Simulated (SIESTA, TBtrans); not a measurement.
**Transport through 5 atomic layers of GaAs(001), As-terminated, between Au(100) leads (relaxed at zero bias, lead layers held)**

Which level of theory is enough for the transmission of 5 atomic layers of GaAs(001), As-terminated, between Au(100) leads (relaxed at zero bias, lead layers held)? The current runs along the third cell vector; the first and last atoms are layers of the leads.

Method: PBE, numerical atomic orbitals (DZP), PseudoDojo norm-conserving files converted to PSML; other levels are named step by step, in the first sound run; inputs show where later runs differ, in SIESTA 5.4.2 and TBtrans 5.4.2.

Report form: the programs' logs are mostly left out.

## Step 1: Starting point

The cell holds 31 atoms: 26 Au, 3 As and 2 Ga. Cell: a = 4.170 Å, b = 4.170 Å, c = 33.843 Å, α = 90.0°, β = 90.0°, γ = 90.0°. Regions: left electrode layer, 8 atoms (8 Au); scattering region, 15 atoms (10 Au, 3 As and 2 Ga); right electrode layer, 8 atoms (8 Au). The structure's axis is c.

## Step 2: Relaxation with the leads held

Contact distances set the coupling to the leads, so they are relaxed before any transport step; the lead layers are held so that they stay copies of the electrode cell.

Contents of RELAX.fdf:

```
SystemLabel RELAX
NumberOfAtoms 31
NumberOfSpecies 3
%block ChemicalSpeciesLabel
  1 79 Au
  2 33 As
  3 31 Ga
%endblock ChemicalSpeciesLabel
LatticeConstant 1.0 Ang
%block LatticeVectors
  4.170000 0.000000 0.000000
  0.000000 4.170000 0.000000
  0.000000 0.000000 33.843498
%endblock LatticeVectors
AtomicCoordinatesFormat Ang
%block AtomicCoordinatesAndAtomicSpecies
  0.000000 0.000000 1.042500 1
  2.085000 2.085000 1.042500 1
  2.085000 0.000000 3.127500 1
  0.000000 2.085000 3.127500 1
  0.000000 0.000000 5.212500 1
  2.085000 2.085000 5.212500 1
  2.085000 0.000000 7.297500 1
  0.000000 2.085000 7.297500 1
  0.000000 0.000000 9.382500 1
  2.085000 2.085000 9.382500 1
  2.085000 0.000000 11.467500 1
  0.000000 2.085000 11.467500 1
  0.000000 0.000000 13.070521 2
  2.085000 0.000000 14.474885 3
  2.085000 2.085000 15.879249 2
  0.000000 2.085000 17.283613 3
  0.000000 0.000000 18.687977 2
  2.085000 0.000000 20.290998 1
  0.000000 2.085000 20.290998 1
  0.000000 0.000000 22.375998 1
  2.085000 2.085000 22.375998 1
  2.085000 0.000000 24.460998 1
  0.000000 2.085000 24.460998 1
  0.000000 0.000000 26.545998 1
  2.085000 2.085000 26.545998 1
  2.085000 0.000000 28.630998 1
  0.000000 2.085000 28.630998 1
  0.000000 0.000000 30.715998 1
  2.085000 2.085000 30.715998 1
  2.085000 0.000000 32.800998 1
  0.000000 2.085000 32.800998 1
%endblock AtomicCoordinatesAndAtomicSpecies
XC.Functional GGA
XC.Authors PBE
PAO.BasisSize DZP
PAO.EnergyShift 0.01 Ry
PAO.SplitNorm 0.15
Mesh.Cutoff 200 Ry
ElectronicTemperature 1200 K
Spin non-polarized
MaxSCFIterations 100
SCF.MustConverge false
SCF.DM.Tolerance 0.001
SCF.H.Tolerance 0.01 eV
SCF.Mixer.Method Pulay
SCF.Mixer.Weight 0.1
SCF.Mixer.History 8
WriteMullikenPop 1
%block kgrid.MonkhorstPack
  3 0 0 0.0
  0 3 0 0.0
  0 0 1 0.0
%endblock kgrid.MonkhorstPack
MD.TypeOfRun Broyden
MD.Steps 14
MD.MaxForceTol 0.1 eV/Ang
MD.MaxDispl 0.15 Ang
Geometry.Must.Converge false
WriteForces true
WriteMDXmol true
%block Geometry.Constraints
  atom [1 -- 8]
  atom [24 -- 31]
%endblock Geometry.Constraints
```

Started as:

```console
$ OMP_NUM_THREADS=1 mpirun -n 4 siesta RELAX.fdf > relax.out
```

The job ended after 3.9 min (4 MPI ranks of Arm Neoverse V2, shared host; peak memory 0.98 GiB).

Relaxation path:

| step | energy less that of the first step (eV) |
| --- | --- |
| 1 | 0.0000 |
| 2 | -0.0814 |
| 3 | -0.2757 |
| 4 | -0.3043 |
| 5 | -0.3648 |
| 6 | -0.3660 |
| 7 | -0.3754 |

The atoms that moved most (Å):

| atom | dx | dy | dz | length |
| --- | --- | --- | --- | --- |
| Au11 | 0.000 | 0.000 | -0.234 | 0.234 |
| Au19 | 0.000 | 0.000 | 0.233 | 0.233 |
| Au21 | 0.000 | 0.000 | 0.092 | 0.092 |
| Au20 | 0.000 | 0.000 | 0.077 | 0.077 |
| Au10 | 0.000 | 0.000 | -0.064 | 0.064 |
| Au18 | 0.000 | 0.000 | -0.064 | 0.064 |
| As17 | 0.000 | 0.000 | -0.064 | 0.064 |
| As13 | 0.000 | 0.000 | 0.061 | 0.061 |

Final coordinates:

```xyz
31
Lattice="4.1700 0.0000 0.0000 0.0000 4.1700 0.0000 0.0000 0.0000 33.8435" Properties=species:S:1:pos:R:3 pbc="T T T"
Au    0.0000    0.0000    1.0425
Au    2.0850    2.0850    1.0425
Au    2.0850    0.0000    3.1275
Au    0.0000    2.0850    3.1275
Au    0.0000    0.0000    5.2125
Au    2.0850    2.0850    5.2125
Au    2.0850    0.0000    7.2975
Au    0.0000    2.0850    7.2975
Au    0.0000    0.0000    9.3266
Au    2.0850    2.0850    9.3184
Au    2.0850    0.0000   11.2334
Au    0.0000    2.0850   11.5285
As    0.0000    0.0000   13.1320
Ga    2.0850    0.0000   14.5270
As    2.0850    2.0850   15.8844
Ga    0.0000    2.0850   17.2364
As    0.0000    0.0000   18.6242
Au    2.0850    0.0000   20.2270
Au    0.0000    2.0850   20.5236
Au    0.0000    0.0000   22.4527
Au    2.0850    2.0850   22.4679
Au    2.0850    0.0000   24.5043
Au    0.0000    2.0850   24.5066
Au    0.0000    0.0000   26.5460
Au    2.0850    2.0850   26.5460
Au    2.0850    0.0000   28.6310
Au    0.0000    2.0850   28.6310
Au    0.0000    0.0000   30.7160
Au    2.0850    2.0850   30.7160
Au    2.0850    0.0000   32.8010
Au    0.0000    2.0850   32.8010
```

Numbers from this step:

- free energy: -117632.1357 eV
- Fermi energy: -1.870 eV
- orbitals: 584
- largest force component on a free atom: 0.08174 eV/Å
- geometry steps: 8

The path lists 7 of the run's 8 geometries; the energy of the last one is missing from the table. From the first geometry to the last the energy changes by -0.380 eV.

## Step 3: One principal layer of the lead

This step: PBE, numerical atomic orbitals (DZP), PseudoDojo norm-conserving files converted to PSML; periodic bulk run (SIESTA 5.4.2).

System of this step: principal layer of the lead. The cell holds 8 atoms: 8 Au. Cell: a = 4.170 Å, b = 4.170 Å, c = 8.340 Å, α = 90.0°, β = 90.0°, γ = 90.0°. The structure's axis is c.

The half-infinite leads enter through self-energies, which come from the Hamiltonian of one bulk principal layer. This run also gives the lead's Fermi level, to which the junction is matched.

Contents of ELEC.fdf:

```
SystemLabel ELEC
NumberOfAtoms 8
NumberOfSpecies 3
%block ChemicalSpeciesLabel
  1 79 Au
  2 33 As
  3 31 Ga
%endblock ChemicalSpeciesLabel
LatticeConstant 1.0 Ang
%block LatticeVectors
  4.170000 0.000000 0.000000
  0.000000 4.170000 0.000000
  0.000000 0.000000 8.340000
%endblock LatticeVectors
AtomicCoordinatesFormat Ang
%block AtomicCoordinatesAndAtomicSpecies
  0.000000 0.000000 1.042500 1
  2.085000 2.085000 1.042500 1
  2.085000 0.000000 3.127500 1
  0.000000 2.085000 3.127500 1
  0.000000 0.000000 5.212500 1
  2.085000 2.085000 5.212500 1
  2.085000 0.000000 7.297500 1
  0.000000 2.085000 7.297500 1
%endblock AtomicCoordinatesAndAtomicSpecies
XC.Functional GGA
XC.Authors PBE
PAO.BasisSize DZP
PAO.EnergyShift 0.01 Ry
PAO.SplitNorm 0.15
Mesh.Cutoff 300 Ry
ElectronicTemperature 300 K
Spin non-polarized
MaxSCFIterations 200
SCF.MustConverge true
SCF.DM.Tolerance 0.0001
SCF.H.Tolerance 0.001 eV
SCF.Mixer.Method Pulay
SCF.Mixer.Weight 0.05
SCF.Mixer.History 10
WriteMullikenPop 1
%block kgrid.MonkhorstPack
  6 0 0 0.0
  0 6 0 0.0
  0 0 12 0.0
%endblock kgrid.MonkhorstPack
Diag.ParallelOverK true
TS.HS.Save true
TS.DE.Save true
```

Started as:

```console
$ OMP_NUM_THREADS=1 mpirun -n 4 siesta ELEC.fdf > periodic.lead.out
```

The job ended after 16 s (4 MPI ranks; peak memory 0.79 GiB).

Numbers from this step:

* free energy: -32251.8585 eV
* Fermi energy: -1.556 eV
* orbitals: 152
* largest coupling past the next principal layer: 0 eV

SIESTA lists orbital radii in bohr. The longest on the lead's atoms, 6.13 bohr, is 3.24 Å, so two such orbitals overlap up to 6.49 Å; the nearest atoms of layers two apart are 10.63 Å apart. The projectors of the pseudopotentials let the Hamiltonian reach a little farther than the overlap.

A principal layer may touch only the next one. The stored Hamiltonian has no element past the next layer.

## Step 4: The junction at zero bias, case PBE, DZP, periodic

This step: PBE, numerical atomic orbitals (DZP), PseudoDojo norm-conserving files converted to PSML; periodic run of the junction (SIESTA 5.4.2).

System of this step: 5 atomic layers of GaAs(001), As-terminated, between Au(100) leads as built, then relaxed. The cell holds 31 atoms: 26 Au, 3 As and 2 Ga. Cell: a = 4.170 Å, b = 4.170 Å, c = 33.843 Å, α = 90.0°, β = 90.0°, γ = 90.0°. Regions: left electrode layer, 8 atoms (8 Au); scattering region, 15 atoms (10 Au, 3 As and 2 Ga); right electrode layer, 8 atoms (8 Au). The structure's axis is c.

The junction runs as a periodic cell, and its Hamiltonian is saved for the transmission.

Contents of DEV.fdf:

```
SystemLabel DEV
NumberOfAtoms 31
NumberOfSpecies 3
%block ChemicalSpeciesLabel
  1 79 Au
  2 33 As
  3 31 Ga
%endblock ChemicalSpeciesLabel
LatticeConstant 1.0 Ang
%block LatticeVectors
  4.170000 0.000000 0.000000
  0.000000 4.170000 0.000000
  0.000000 0.000000 33.843498
%endblock LatticeVectors
AtomicCoordinatesFormat Ang
%block AtomicCoordinatesAndAtomicSpecies
  0.000000 0.000000 1.042500 1
  2.085000 2.085000 1.042500 1
  2.085000 0.000000 3.127500 1
  0.000000 2.085000 3.127500 1
  0.000000 0.000000 5.212500 1
  2.085000 2.085000 5.212500 1
  2.085000 0.000000 7.297500 1
  0.000000 2.085000 7.297500 1
  0.000000 -0.000000 9.326608 1
  2.085000 2.085000 9.318422 1
  2.085000 0.000000 11.233448 1
  -0.000000 2.085000 11.528493 1
  -0.000000 0.000000 13.131986 2
  2.085000 -0.000000 14.526951 3
  2.085000 2.085000 15.884419 2
  0.000000 2.085000 17.236448 3
  0.000000 -0.000000 18.624215 2
  2.085000 -0.000000 20.227035 1
  0.000000 2.085000 20.523645 1
  -0.000000 0.000000 22.452719 1
  2.085000 2.085000 22.467925 1
  2.085000 0.000000 24.504278 1
  0.000000 2.085000 24.506622 1
  0.000000 0.000000 26.545998 1
  2.085000 2.085000 26.545998 1
  2.085000 0.000000 28.630998 1
  0.000000 2.085000 28.630998 1
  0.000000 0.000000 30.715998 1
  2.085000 2.085000 30.715998 1
  2.085000 0.000000 32.800998 1
  0.000000 2.085000 32.800998 1
%endblock AtomicCoordinatesAndAtomicSpecies
XC.Functional GGA
XC.Authors PBE
PAO.BasisSize DZP
PAO.EnergyShift 0.01 Ry
PAO.SplitNorm 0.15
Mesh.Cutoff 300 Ry
ElectronicTemperature 300 K
Spin non-polarized
MaxSCFIterations 200
SCF.MustConverge true
SCF.DM.Tolerance 0.0001
SCF.H.Tolerance 0.001 eV
SCF.Mixer.Method Pulay
SCF.Mixer.Weight 0.05
SCF.Mixer.History 10
WriteMullikenPop 1
%block kgrid.MonkhorstPack
  6 0 0 0.0
  0 6 0 0.0
  0 0 2 0.0
%endblock kgrid.MonkhorstPack
%block TS.Elecs
  Left
  Right
%endblock TS.Elecs
%block TS.Elec.Left
  HS ELEC.TSHS
  DM-init bulk
  chemical-potential Left
  semi-inf-direction -A3
  electrode-position 1
  bulk true
  Eta 0.0001 eV
  Out-of-core true
  tbt.Out-of-core false
%endblock TS.Elec.Left
%block TS.Elec.Right
  HS ELEC.TSHS
  DM-init bulk
  chemical-potential Right
  semi-inf-direction +A3
  electrode-position end -1
  bulk true
  Eta 0.0001 eV
  Out-of-core true
  tbt.Out-of-core false
%endblock TS.Elec.Right
%block TS.ChemPots
  Left
  Right
%endblock TS.ChemPots
%block TS.ChemPot.Left
  mu V/2
  contour.eq
    begin
      C-Left
      T-Left
    end
%endblock TS.ChemPot.Left
%block TS.Contour.C-Left
  part circle
  from -130.0 eV + V/2 to -10 kT + V/2
  points 40
  method g-legendre
%endblock TS.Contour.C-Left
%block TS.Contour.T-Left
  part tail
  from prev to inf
  points 10
  method g-fermi
%endblock TS.Contour.T-Left
%block TS.ChemPot.Right
  mu -V/2
  contour.eq
    begin
      C-Right
      T-Right
    end
%endblock TS.ChemPot.Right
%block TS.Contour.C-Right
  part circle
  from -130.0 eV - V/2 to -10 kT - V/2
  points 40
  method g-legendre
%endblock TS.Contour.C-Right
%block TS.Contour.T-Right
  part tail
  from prev to inf
  points 10
  method g-fermi
%endblock TS.Contour.T-Right
TS.Elecs.Neglect.Principal true
TS.Contours.Eq.Pole 2.5 eV
%block TS.Contours.nEq
  neq
%endblock TS.Contours.nEq
%block TS.Contour.nEq.neq
  part line
  from -|V|/2 - 5 kT to |V|/2 + 5 kT
  delta 0.02 eV
  method mid-rule
%endblock TS.Contour.nEq.neq
Diag.ParallelOverK true
SaveElectrostaticPotential true
DM.UseSaveDM true
SolutionMethod diagon
TS.HS.Save true
```

Started as:

```console
$ OMP_NUM_THREADS=1 mpirun -n 4 siesta DEV.fdf > periodic.scf0.out
```

Run time: 5.3 min. Hardware: 4 MPI ranks; peak memory 1.3 GiB.

This step gave:

```yaml
free_energy: -117633.1975 eV
fermi_energy: -1.960 eV
orbitals: 584
lead_step: -0.01712 eV
```

This run is periodic; the leads' self-energies come in only at the next step. Counted from each run's Fermi level, the end layer's on-site energies lie 0.017 eV from those of the bulk electrode, a small step on average.

## Step 5: Transmission at zero bias, case PBE, DZP, periodic

This step: PBE, numerical atomic orbitals (DZP), PseudoDojo norm-conserving files converted to PSML; Hamiltonian of the periodic cell between leads' self-energies (TBtrans 5.4.2).

T(E) comes from the Green function of the saved Hamiltonian with both leads attached, energy by energy.

Contents of TBT.fdf:

```
TS.Voltage 0 eV
TBT.HS DEV.TSHS
%block TBT.k
  12 0 0 0.0
  0 12 0 0.0
  0 0 1 0.0
%endblock TBT.k
%block TBT.Contour.line
  from -1.02 eV to 1.02 eV
  delta 0.04 eV
  method mid-rule
%endblock TBT.Contour.line
TBT.T.Bulk true
TBT.DOS.Gf true
TBT.T.Eig 0
TBT.Elecs.Eta 0.0001 eV
%include DEV.fdf
```

Started as:

```console
$ OMP_NUM_THREADS=1 mpirun -n 4 tbtrans TBT.fdf > periodic.tbt0.out
```

Wall time 6 min (4 MPI ranks); peak memory 0.22 GiB.

Numbers from this step:

```yaml
transmission_at_the_fermi_level: 0.5232
open_channels_of_the_lead: 1.923
conductance: 0.5246 G₀
conductance_per_area: 2.34e14 S/m²
```

One spin. The transmission by energy, zero at the Fermi level:

| energy (eV) | transmission |
| --- | --- |
| -1.000 | 0.445 |
| -0.960 | 0.456 |
| -0.880 | 0.467 |
| -0.840 | 0.513 |
| -0.800 | 0.497 |
| -0.720 | 0.499 |
| -0.680 | 0.493 |
| -0.640 | 0.485 |
| -0.560 | 0.448 |
| -0.520 | 0.430 |
| -0.440 | 0.410 |
| -0.400 | 0.418 |
| -0.360 | 0.428 |
| -0.280 | 0.457 |
| -0.240 | 0.477 |
| -0.200 | 0.497 |
| -0.120 | 0.522 |
| -0.080 | 0.528 |
| -0.040 | 0.523 |
| 0.000 | 0.523 |
| 0.040 | 0.529 |
| 0.080 | 0.525 |
| 0.120 | 0.514 |
| 0.200 | 0.525 |
| 0.240 | 0.519 |
| 0.280 | 0.511 |
| 0.360 | 0.537 |
| 0.400 | 0.546 |
| 0.440 | 0.547 |
| 0.520 | 0.541 |
| 0.560 | 0.545 |
| 0.640 | 0.554 |
| 0.680 | 0.559 |
| 0.720 | 0.565 |
| 0.800 | 0.580 |
| 0.840 | 0.589 |
| 0.880 | 0.600 |
| 0.960 | 0.621 |
| 1.000 | 0.617 |

At the mean Fermi level; k in fractions of b1, b2. Transmission by k, the first 40 of 74 rows:

| k1 | k2 | weight | t |
| --- | --- | --- | --- |
| -0.4167 | 0 | 0.01389 | 1.362 |
| -0.3333 | 0 | 0.01389 | 1.184 |
| -0.25 | 0 | 0.01389 | 1.121 |
| -0.1667 | 0 | 0.01389 | 1.124 |
| -0.08333 | 0 | 0.01389 | 0.9606 |
| 0 | 0 | 0.006944 | 0.9902 |
| 0.5 | 0 | 0.006944 | 1.532 |
| -0.4167 | 0.08333 | 0.01389 | 0.7961 |
| -0.3333 | 0.08333 | 0.01389 | 0.6849 |
| -0.25 | 0.08333 | 0.01389 | 0.7176 |
| -0.1667 | 0.08333 | 0.01389 | 0.3612 |
| -0.08333 | 0.08333 | 0.01389 | 0.9035 |
| 0 | 0.08333 | 0.01389 | 0.9528 |
| 0.08333 | 0.08333 | 0.01389 | 0.9035 |
| 0.1667 | 0.08333 | 0.01389 | 0.3612 |
| 0.25 | 0.08333 | 0.01389 | 0.7176 |
| 0.3333 | 0.08333 | 0.01389 | 0.6849 |
| 0.4167 | 0.08333 | 0.01389 | 0.7961 |
| 0.5 | 0.08333 | 0.01389 | 0.8731 |
| -0.4167 | 0.1667 | 0.01389 | 0.7755 |
| -0.3333 | 0.1667 | 0.01389 | 0.532 |
| -0.25 | 0.1667 | 0.01389 | 0.4474 |
| -0.1667 | 0.1667 | 0.01389 | 0.3361 |
| -0.08333 | 0.1667 | 0.01389 | 0.3284 |
| 0 | 0.1667 | 0.01389 | 1.109 |
| 0.08333 | 0.1667 | 0.01389 | 0.3284 |
| 0.1667 | 0.1667 | 0.01389 | 0.3361 |
| 0.25 | 0.1667 | 0.01389 | 0.4474 |
| 0.3333 | 0.1667 | 0.01389 | 0.532 |
| 0.4167 | 0.1667 | 0.01389 | 0.7755 |
| 0.5 | 0.1667 | 0.01389 | 0.873 |
| -0.4167 | 0.25 | 0.01389 | 0.02256 |
| -0.3333 | 0.25 | 0.01389 | 0.01875 |
| -0.25 | 0.25 | 0.01389 | 4.21e-4 |
| -0.1667 | 0.25 | 0.01389 | 0.4226 |
| -0.08333 | 0.25 | 0.01389 | 0.7055 |
| 0 | 0.25 | 0.01389 | 1.147 |
| 0.08333 | 0.25 | 0.01389 | 0.7055 |
| 0.1667 | 0.25 | 0.01389 | 0.4226 |
| 0.25 | 0.25 | 0.01389 | 4.21e-4 |

Mulliken DOS an atom, one spin over height of the atomic layer and energy from the Fermi level.

Values in states/eV, 22 rows by 10 columns, each cell a mean:
```
0.137 0.119 0.130 0.121 0.111 0.122 0.130 0.117 0.134 0.149
0.135 0.121 0.130 0.117 0.108 0.118 0.129 0.119 0.132 0.140
0.132 0.119 0.129 0.110 0.105 0.111 0.128 0.116 0.126 0.132
0.131 0.118 0.130 0.105 0.103 0.104 0.129 0.114 0.125 0.133
0.132 0.118 0.135 0.101 0.102 0.100 0.134 0.115 0.128 0.140
0.130 0.122 0.148 0.099 0.101 0.098 0.147 0.119 0.128 0.142
0.139 0.149 0.216 0.109 0.108 0.107 0.209 0.146 0.134 0.142
0.195 0.208 0.310 0.134 0.122 0.130 0.305 0.182 0.153 0.171
0.171 0.178 0.229 0.118 0.117 0.113 0.227 0.156 0.136 0.145
0.129 0.158 0.228 0.113 0.116 0.112 0.229 0.155 0.125 0.129
0.130 0.153 0.209 0.103 0.115 0.102 0.208 0.151 0.128 0.137
0.137 0.160 0.218 0.101 0.113 0.100 0.213 0.159 0.135 0.154
0.138 0.158 0.212 0.094 0.106 0.093 0.209 0.158 0.136 0.150
0.151 0.165 0.217 0.092 0.104 0.091 0.217 0.159 0.152 0.135
0.145 0.173 0.223 0.094 0.107 0.094 0.225 0.169 0.148 0.151
0.151 0.164 0.224 0.096 0.108 0.095 0.222 0.164 0.143 0.149
0.135 0.148 0.187 0.087 0.105 0.087 0.189 0.149 0.132 0.135
0.128 0.147 0.180 0.084 0.107 0.084 0.182 0.148 0.128 0.128
0.128 0.150 0.182 0.084 0.103 0.084 0.183 0.151 0.125 0.126
0.154 0.182 0.226 0.099 0.108 0.098 0.226 0.184 0.151 0.144
0.161 0.187 0.229 0.096 0.114 0.094 0.222 0.185 0.151 0.141
0.166 0.181 0.205 0.099 0.118 0.098 0.206 0.183 0.159 0.162
```
Columns: height of the atomic layer (Å) from 9.32 to 24.5 (not evenly spaced); rows upwards: energy from the Fermi level (eV) from -1 to 1.

One spin. Table of open channels of the lead by energy, zero at the Fermi level:

energy (eV), open channels of the lead and a bar from the least value:
```
   -1.000       1.62 ###
   -0.960       1.62 ###
   -0.880       1.56 
   -0.840       1.62 ###
   -0.800       1.62 ###
   -0.720       1.67 ######
   -0.680       1.67 ######
   -0.640       1.70 #######
   -0.560       1.70 #######
   -0.520       1.76 ##########
   -0.440       1.78 ###########
   -0.400       1.78 ###########
   -0.360       1.78 ###########
   -0.280       1.81 #############
   -0.240       1.81 #############
   -0.200       1.81 #############
   -0.120       1.87 ################
   -0.080       1.92 ###################
   -0.040       1.92 ###################
    0.000       1.92 ###################
    0.040       1.92 ###################
    0.080       1.87 ################
    0.120       1.87 ################
    0.200       1.92 ###################
    0.240       1.92 ###################
    0.280       1.92 ###################
    0.360       1.98 #####################
    0.400       1.98 #####################
    0.440       1.98 #####################
    0.520       1.92 ###################
    0.560       1.98 #####################
    0.640       1.98 #####################
    0.680       1.98 #####################
    0.720       2.01 #######################
    0.800       2.06 ##########################
    0.840       2.06 ##########################
    0.880       2.06 ##########################
    0.960       2.09 ###########################
    1.000       2.15 ##############################
```

One spin; device region. Table of density of states, device by energy, zero at the Fermi level; read off at these points:

| energy (eV) | density of states, device (states/eV) |
| --- | --- |
| -1.000 | 2.53 |
| -0.960 | 2.38 |
| -0.880 | 2.20 |
| -0.840 | 2.89 |
| -0.800 | 2.38 |
| -0.720 | 2.02 |
| -0.680 | 1.97 |
| -0.640 | 1.98 |
| -0.560 | 2.00 |
| -0.520 | 2.02 |
| -0.440 | 2.24 |
| -0.400 | 2.33 |
| -0.360 | 2.39 |
| -0.280 | 2.36 |
| -0.240 | 2.26 |
| -0.200 | 2.18 |
| -0.120 | 2.24 |
| -0.080 | 2.22 |
| -0.040 | 2.23 |
| 0.000 | 2.26 |
| 0.040 | 2.15 |
| 0.080 | 2.04 |
| 0.120 | 2.09 |
| 0.160 | 2.31 |
| 0.200 | 2.20 |
| 0.240 | 2.13 |
| 0.280 | 3.24 |
| 0.360 | 2.56 |
| 0.400 | 2.25 |
| 0.440 | 2.02 |
| 0.520 | 1.86 |
| 0.560 | 1.85 |
| 0.640 | 1.82 |
| 0.680 | 1.81 |
| 0.720 | 1.81 |
| 0.800 | 1.84 |
| 0.840 | 1.88 |
| 0.880 | 1.90 |
| 0.960 | 1.93 |
| 1.000 | 1.92 |

The conductance is 0.525 G0. By hand: With G0 = 2e²/h = 77.48 µS, G = 0.525 × 77.48 µS = 40.6 µS, a resistance of 24.6 kΩ a cell. Per area that is a resistance of 0.00428 Ω µm², or 3.11 fΩ m² once the contact resistance of the lead's 1.916 channels (thermal mean) is taken off.

(Part 1 of 2 ends here.)

[Logs are printed without paths, hosts, clocks, repeated set-up lines and the standing remarks that a program may print on its own settings, such as how far it seeks lower states.]

[Hosts, paths, dates, database ids (printed as entryN), source tags and the programs' standing remarks are cut or masked in the printed files.]
